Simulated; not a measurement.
Entries from a set of simulations; values are calculated unless marked as measured.

### BiN (built on the sites of a database entry of SbAs): the cell at rest

It takes space group Fm-3m (No. 225, cubic). The conventional cell has a = 5.181 Å, b = 5.181 Å, c = 5.181 Å, α = 90.00°, β = 90.00°, γ = 90.00°. Nearest to Bi lie 6 N at 2.59 Å. Nearest to N lie 6 Bi at 2.59 Å. Farther neighbours and most contacts between anions are not listed.

```yaml
method: DFT RPBE, scalar-relativistic, plane waves, PAW
program: unnamed code
settings_of_one_run: cutoff 420 eV, 12×12×12 k-mesh, Gaussian occupations, smearing width 0.02 eV
cost: 5 runs, 17 s in all on 4 threads of Arm Neoverse V1, shared host (the runs of this entry)
notes: The structure was built from a prototype and need not be the compound’s stable phase. The relaxed cell left the space group of the starting entry, even within 0.1 Å, so it may not be the phase that the entry, or a measurement on it, describes. Spin-orbit coupling is left out, which can matter for the heavy elements here. The starting cell was built on a prototype and not taken from a measurement, so the phase need not exist.
space_group_after_relaxation_within_0p01_a: Fm-3m
lattice_constant_a: 5.181 Å
lattice_constant_b: 5.181 Å
lattice_constant_c: 5.181 Å
volume_per_atom: 17.4 Å³
gap_on_the_k_mesh: 0.160 eV
```

The forces vanish by symmetry and the pressure is -0.003 GPa, within the tolerances set. The cell now holds 17.39 Å³/atom. Within 0.01 Å the structure now has space group Fm-3m, not the R-3m of the start. The relaxation keeps the symmetry of its start, so it says nothing on stability against lower symmetry.

[Logs are printed without paths, hosts, clocks, repeated set-up lines and the standing remarks that a program may print on its own settings, such as how far it seeks lower states.]

[Hosts, paths, dates, database ids (printed as entryN), source tags and the programs' standing remarks are cut or masked in the printed files.]
